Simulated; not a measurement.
# AlN between doped GaN leads: predicting the conductance at another density

**Method.** Plane waves with PAW datasets, LDA. The stack is GaN 24 / AlN 4 planes of GaN (wurtzite 0001) and AlN (wurtzite 0001). Added electrons are compensated by a uniform background, densities are means over the cell, and G is the conductance at 300 K on a typed mesh. The net has a side of 3.13 Å , chosen from lattice constants near PBE's, with joins as laid. The error is the largest of the program's estimates from energy step, mesh, the leads' potential steps and neutrality.

What is known so far:

```tsv
electrons (cm⁻³)	G (S/m²)	error (%)	lead step (meV)	G over the bare lead's
2e20	3.42e12	55	76	0.15
2e21	4.27e13	4	15	0.42
```

**Question.** A third run has 1e21 electrons a cm³. Take G ∝ nᵏ through the two rows and predict its conductance.

**Worked fit.** The power is ln(4.27e13 / 3.42e12) / ln(2e21 / 2e20) = 2.53 / 2.30 = 1.10 (unrounded values). Then G = 3.42e12 × (1e21 / 2e20)^1.10 = 2.00e13 S/m².

**The withheld run.** The run gave 2.35e13 S/m², with an error estimate of 10 %. The prediction is 0.85 times that, too low by 15 %. With errors of this size the agreement may be partly chance.

**Limits.** The background also charges the layer, so its barrier shifts with the density. Light carriers are counted roughly on such meshes. No spin-orbit coupling or scattering. The rows shown are chosen by tests on error estimates (under 100 to 120 %), lead steps (under 150 meV, though the program warns over 25), intact interfaces and, for fits, a steady trend in the rows shown; the data set holds 51 series of this kind, and not all pass.

Measured cost of this study's runs, whether or not they are used above (LDA, cutoff 420 eV), all on 4 threads of Arm Neoverse V2, shared host:

| run | formula | atoms | charge | k-mesh | wall time |
| --- | --- | --- | --- | --- | --- |
| cell relaxation | AlN | 4 | 0 | 8×8×6 | 2.4 s |
| SCF and bands | AlN | 4 | 0 | 12×12×6 | 1.7 s |
| cell relaxation | GaN | 4 | 0 | 8×8×4 | 4.6 s |
| SCF and bands | GaN | 4 | 0 | 12×12×6 | 2.8 s |
| SCF and transmission | AlGa6N7 | 28 | -0.6081 | 18×18×3 | 27 min |
| SCF and transmission | AlGa6N7 | 28 | -0.30405 | 18×18×3 | 28 min |
| SCF and transmission | AlGa6N7 | 28 | -0.06081 | 18×18×3 | 37 min |

[Logs are printed without paths, hosts, clocks, repeated set-up lines and the standing remarks that a program may print on its own settings, such as how far it seeks lower states.]
